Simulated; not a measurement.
# Calculated records

**Simulated STM of Ni(110)-(2x1)-S added row**

The cell holds 10 atoms: 9 Ni and 1 S. Its edges and angles: a = 3.520 Å, b = 4.978 Å, c = 22.878 Å, α = 90.0°, β = 90.0°, γ = 90.0°. Vacuum lies along c.

```yaml
method: plane-wave DFT, LDA, built-in PAW; Tersoff-Hamann images (and 1 further level or step)
program: unnamed code
settings_of_one_run: cutoff 420 eV, 18×12×1 k-mesh, Fermi-Dirac occupations, smearing width 0.05 eV, collinear spin, surface Ni(110)-(2x1)-S added row, biases (-0.1, -0.5, -1, 0.1, 0.5, 1) V, heights (2.5, 4) Å, starting moments 0.7 0.7 0.7 0.7 0.7 0.7 0.7 0.7 0.7 0 μB
cost: 4 runs, 28 min in all on 4 threads of Arm Neoverse V1, shared host (the runs of this entry)
notes: The run is spin-polarised, with a total moment of 4.81 μB a cell (absolute 5.27). The program’s warnings: xc potential rough in thin density. Windows of 0.1 eV or less hold few states of the mesh, so their images are sensitive to sampling. The in-plane cell was held at the value typed in, not relaxed.
work_function: 5.23 eV
filled_states_sample_bias_minus_0p1_v_setpoint_the_mean_density_at_4_a: corrugation 0.65 Å, highest over S
filled_states_sample_bias_minus_0p5_v_setpoint_the_mean_density_at_4_a: corrugation 0.71 Å, highest over S
filled_states_sample_bias_minus_1_v_setpoint_the_mean_density_at_4_a: corrugation 0.78 Å, highest over S
empty_states_sample_bias_plus_0p1_v_setpoint_the_mean_density_at_4_a: corrugation 0.70 Å, highest over S
empty_states_sample_bias_plus_0p5_v_setpoint_the_mean_density_at_4_a: corrugation 0.62 Å, highest over S
empty_states_sample_bias_plus_1_v_setpoint_the_mean_density_at_4_a: corrugation 0.74 Å, highest over S
```

The bright spots lie over S in the filled states and over S in the empty states, with corrugations from 0.62 to 0.78 Å. Between 3 and 5 Å the density falls as exp(−2κz) with κ from 1.24 to 1.37 Å⁻¹, so the current drops by a factor of 12 to 15 per ångström.

[Logs are printed without paths, hosts, clocks, repeated set-up lines and the standing remarks that a program may print on its own settings, such as how far it seeks lower states.]

[Hosts, paths, dates, database ids (printed as entryN), source tags and the programs' standing remarks are cut or masked in the printed files.]
